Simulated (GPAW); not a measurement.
**Quasiparticle gap of LiH (Fm-3m) in GPAW**

Wanted: ground state, empty states, screening and self-energy for LiH (Fm-3m).

Main program and level: GPAW 26.7.0; PBE and many-body steps on it, plane waves.

Report form: inputs, costs, results and the conclusion, without the logs.

The database entry behind the starting cell differs from other determinations of this structure, so it need not match the best structure at room temperature.

### 1. Set-up

The structure is cubic, space group Fm-3m (No. 225). Conventional cell: a = 4.074 Å, b = 4.074 Å, c = 4.074 Å, α = 90.00°, β = 90.00°, γ = 90.00°. Nearest to Li lie 6 H at 2.04 Å. Nearest to H lie 6 Li at 2.04 Å. Farther neighbours, and contacts between anions beyond the nearest, are not listed.

The cell and positions come from the Crystallography Open Database and are kept as given unless a step says otherwise.

### 2. Ground state

This step: GPAW 26.7.0; DFT, PBE, plane waves, PAW.

The ground-state density comes first.

run.py reads:

```python
import json
import numpy as np
from gpaw.mpi import world
from ase import Atoms
from gpaw import GPAW, PW, FermiDirac

atoms = Atoms(['Li', 'H'],
    cell=[[0.0000000000, 2.0367500000, 2.0367500000],
      [2.0367500000, 0.0000000000, 2.0367500000],
      [2.0367500000, 2.0367500000, 0.0000000000]],
    scaled_positions=[[0.0000000000, 0.0000000000, 0.0000000000],
      [0.5000000000, 0.5000000000, 0.5000000000]],
    pbc=(True, True, True))
calc = GPAW(mode=PW(600),
    xc='PBE',
    kpts={'size': (10, 10, 10), 'gamma': True},
    occupations=FermiDirac(0.001),
    nbands=-7,
    convergence={'density': 1e-6, 'bands': -3},
    maxiter=100,
    txt='gs.txt')
atoms.calc = calc
res = {'energy': atoms.get_potential_energy()}
kpts = calc.get_ibz_k_points()
res['kpts'] = kpts
res['eigenvalues'] = [calc.get_eigenvalues(kpt=k) for k in range(len(kpts))]
res['n_electrons'] = calc.get_number_of_electrons()
calc.write('gs.gpw')

if world.rank == 0:
    with open('result.json', 'w') as f:
        json.dump(res, f, default=lambda x: x.tolist())
```

Launch:

```sh
$ mpirun -n 4 gpaw python run.py
```

It took 3.5 s on 4 MPI ranks of Arm Neoverse V2, shared host; peak memory 0.55 GiB.

Read from the output:

| Property | Result |
| --- | --- |
| total energy | -6.102 eV |
| gap | 2.999 eV |
| k of the valence top | 0.5, 0.5, 0 |
| k of the conduction bottom | 0.5, 0.5, 0 |
| least direct gap | 2.999 eV |

The gap is direct, at (0.500, 0.500, 0.000).

### 3. Bands along the symmetry lines

Levels along a band path, at the cheap level, show where the edges lie and whether the meshes to come will hold them.

run.py reads:

```python
import json
import numpy as np
from gpaw.mpi import world
from gpaw import GPAW

path = [[0.000000, 0.000000, 0.000000],
    [0.062500, 0.000000, 0.062500],
    [0.125000, 0.000000, 0.125000],
    [0.187500, 0.000000, 0.187500],
    [0.250000, 0.000000, 0.250000],
    [0.312500, 0.000000, 0.312500],
    [0.375000, 0.000000, 0.375000],
    [0.437500, 0.000000, 0.437500],
    [0.500000, 0.000000, 0.500000],
    [0.515625, 0.031250, 0.515625],
    [0.531250, 0.062500, 0.531250],
    [0.546875, 0.093750, 0.546875],
    [0.562500, 0.125000, 0.562500],
    [0.578125, 0.156250, 0.578125],
    [0.593750, 0.187500, 0.593750],
    [0.609375, 0.218750, 0.609375],
    [0.625000, 0.250000, 0.625000],
    [0.375000, 0.375000, 0.750000],
    [0.328125, 0.328125, 0.656250],
    [0.281250, 0.281250, 0.562500],
    [0.234375, 0.234375, 0.468750],
    [0.187500, 0.187500, 0.375000],
    [0.140625, 0.140625, 0.281250],
    [0.093750, 0.093750, 0.187500],
    [0.046875, 0.046875, 0.093750],
    [0.000000, 0.000000, 0.000000],
    [0.062500, 0.062500, 0.062500],
    [0.125000, 0.125000, 0.125000],
    [0.187500, 0.187500, 0.187500],
    [0.250000, 0.250000, 0.250000],
    [0.312500, 0.312500, 0.312500],
    [0.375000, 0.375000, 0.375000],
    [0.437500, 0.437500, 0.437500],
    [0.500000, 0.500000, 0.500000],
    [0.500000, 0.468750, 0.531250],
    [0.500000, 0.437500, 0.562500],
    [0.500000, 0.406250, 0.593750],
    [0.500000, 0.375000, 0.625000],
    [0.500000, 0.343750, 0.656250],
    [0.500000, 0.312500, 0.687500],
    [0.500000, 0.281250, 0.718750],
    [0.500000, 0.250000, 0.750000],
    [0.500000, 0.218750, 0.718750],
    [0.500000, 0.187500, 0.687500],
    [0.500000, 0.156250, 0.656250],
    [0.500000, 0.125000, 0.625000],
    [0.500000, 0.093750, 0.593750],
    [0.500000, 0.062500, 0.562500],
    [0.500000, 0.031250, 0.531250],
    [0.500000, 0.000000, 0.500000]]
calc = GPAW('gs.gpw').fixed_density(kpts=path,
    symmetry='off',
    nbands=11,
    convergence={'bands': 7},
    txt='bands.txt')
res = {}
kpts = calc.get_ibz_k_points()
res['kpts'] = kpts
res['eigenvalues'] = [calc.get_eigenvalues(kpt=k) for k in range(len(kpts))]
res['n_electrons'] = calc.get_number_of_electrons()

if world.rank == 0:
    with open('result.json', 'w') as f:
        json.dump(res, f, default=lambda x: x.tolist())
```

Launch:

```sh
$ mpirun -n 4 gpaw python run.py
```

The job ended after 3.3 s (4 MPI ranks; peak memory 0.55 GiB; 13 s of CPU time).

Numbers from this step:

* gap: 2.999 eV
* k of the valence top: 0.5, 0, 0.5
* k of the conduction bottom: 0.5, 0, 0.5
* least direct gap: 2.999 eV

The gap is 2.999 eV, as in the run before at this level.

The electronic bands at the labelled points (eV, zero at the top of the highest filled band; v1 is the highest filled band, c1 the lowest empty one):

```
    point     v1     c1     c2     c3     c4
        Γ  -5.28  15.45  17.51  17.51  17.51
  halfway  -3.77  10.13  12.76  12.76  16.04
        X   0.00   3.00  10.59  10.59  13.78
  halfway  -0.08   3.28   8.96  10.86  15.54
        U  -0.48   4.11   7.41  11.70  15.69
jump to K  -0.48   4.11   7.41  11.70  15.69
  halfway  -3.69   9.75   9.90  15.69  17.10
        Γ  -5.28  15.45  17.51  17.51  17.51
  halfway  -4.23   9.47  14.61  16.30  16.30
        L  -2.51   4.80  13.25  16.15  16.15
  halfway  -1.63   5.00   8.67  12.95  16.02
        W  -0.21   5.22   5.22  11.40  17.20
  halfway  -0.11   3.56   7.93  10.99  16.85
        X   0.00   3.00  10.59  10.59  13.78
```

### 4. Empty states on the mesh, 8×8×8 mesh, 261 bands

The sums over transitions need many empty states on a uniform mesh; this step solves for them.

run.py reads:

```python
import json
import numpy as np
from gpaw.mpi import world
from gpaw import GPAW

calc = GPAW('gs.gpw').fixed_density(kpts={'size': (8, 8, 8), 'gamma': True},
    parallel={'domain': 1, 'band': 1},
    txt='nscf.txt')
calc.diagonalize_full_hamiltonian(nbands=261)
calc.write('full.gpw', mode='all')
res = {}
kpts = calc.get_ibz_k_points()
res['kpts'] = kpts
res['eigenvalues'] = [calc.get_eigenvalues(kpt=k) for k in range(len(kpts))]
res['n_electrons'] = calc.get_number_of_electrons()

if world.rank == 0:
    with open('result.json', 'w') as f:
        json.dump(res, f, default=lambda x: x.tolist())
```

Launch:

```sh
$ mpirun -n 4 gpaw python run.py
```

Elapsed: 5.3 s, on 4 MPI ranks; peak memory 0.75 GiB; 21 s of CPU time.

Read from the output:

```
gap                                                           : 2.999 eV
k of the valence top                                          : 0.5, 0.5, 0
k of the conduction bottom                                    : 0.5, 0.5, 0
least direct gap                                              : 2.999 eV
k points computed                                             : 29
lowest point of the top converged band, above the valence top : 338.7529 eV
```

On this mesh the gap is 2.999 eV.

### 5. Screening and self-energy, 8×8×8 mesh, 116 bands, screening to 210 eV

Now the one-shot GW correction: screening in the RPA, then the self-energy of the levels asked for.

This step: G0W0 on PBE, plane waves, PAW.

run.py reads:

```python
import json
import numpy as np
from gpaw.mpi import world
from gpaw.response.g0w0 import G0W0

gw = G0W0('full.gpw',
    filename='gw',
    kpts=[0, 24],
    bands=(0, 3),
    ecut=210,
    nbands=116,
    integrate_gamma='WS',
    ppa=True)
gw.calculate()
res = {mode: {k: v for k, v in r.items() if k != 'sigma_eskwn'}
       for mode, r in gw.all_results.items()}

if world.rank == 0:
    with open('result.json', 'w') as f:
        json.dump(res, f, default=lambda x: x.tolist())
```

Launch:

```sh
$ mpirun -n 4 gpaw python run.py
```

Run time: 2.1 min. Hardware: 4 MPI ranks; peak memory 0.84 GiB.

Numbers from this step:

| Quantity | Value |
| --- | --- |
| G0W0 gap on the mesh | 5.017 eV |
| least direct G0W0 gap on the computed points | 5.017 eV |
| Z at the valence top | 0.7736 |
| Z at the conduction bottom | 0.8146 |
| starting gap on the mesh | 2.999 eV |
| k of the valence top | 0.5, 0.5, 0 |
| k of the conduction bottom | 0.5, 0.5, 0 |

The gap on the mesh goes from 3.00 eV to 5.02 eV, a correction of +2.02 eV.

Limits: finite bands, cutoff and mesh. v1 is the top filled band, c1 the lowest empty one. Levels before and after the correction, in eV, zero at the valence-band top of each column:

```
           conduction bottom  valence top
Kohn-Sham               3.00         0.00
     G0W0               5.02         0.00
```

```
                    level  energy (eV)
Kohn-Sham  (0.5 0.5 0) v1        0.000
Kohn-Sham  (0.5 0.5 0) c1        2.999
Kohn-Sham  (0.5 0.5 0) c2       10.586
     G0W0  (0.5 0.5 0) v1        0.000
     G0W0  (0.5 0.5 0) c1        5.017
     G0W0  (0.5 0.5 0) c2       12.867
```

### 6. Where the time went

Times are wall times on 4 MPI ranks of Arm Neoverse V2, shared host, good to a factor of about two.

```
                          step     time  share  memory (GiB)
                  ground state    3.5 s    3 %          0.55
bands along the symmetry lines    3.3 s    2 %          0.55
      empty states on the mesh    5.3 s    4 %          0.75
     screening and self-energy  2.1 min   91 %          0.84
```

### 7. Results

```json
{"PBE gap": "3.00 eV, direct", "G0W0 gap on the mesh": "5.02 eV", "GW settings": "8×8×8 mesh, 116 bands, screening to 210 eV, Godby-Needs plasmon pole", "known limits": "short of the basis limit"}
```

What this shows: G0W0 moves the gap on the mesh from 3.00 eV to 5.02 eV (+2.02 eV), with Z of 0.77 and 0.81 at the edges. The dearest step here is «screening and self-energy». Bands and cutoff are finite, so the gap stands short of the basis limit, usually by up to a few tenths of an eV; the mesh is an error of its own.

[Long decimals in the printed logs are rounded to 6 places.]

[Logs are printed without paths, hosts, clocks, repeated set-up lines and the standing remarks that a program may print on its own settings, such as how far it seeks lower states.]

[Paths, hosts, dates, memory and timing lines, banners, echoed tables and standing remarks are left out of the program output; an unnamed-code launch command may be rebuilt from the run's recorded settings. Measured values are a selection of at most five: reports struck by readers or far from the other reports are left out. None is set beside runs whose start may be inverted or whose files or cutoffs have a known fault.]

[Runs of the session that timed out or met a known fault of the program may be left out.]

[Hosts, paths, dates, database ids (printed as entryN), source tags and the programs' standing remarks are cut or masked in the printed files.]

[Where the starting crystal was built by hand or by swapping elements, it need not be the compound's stable phase.]
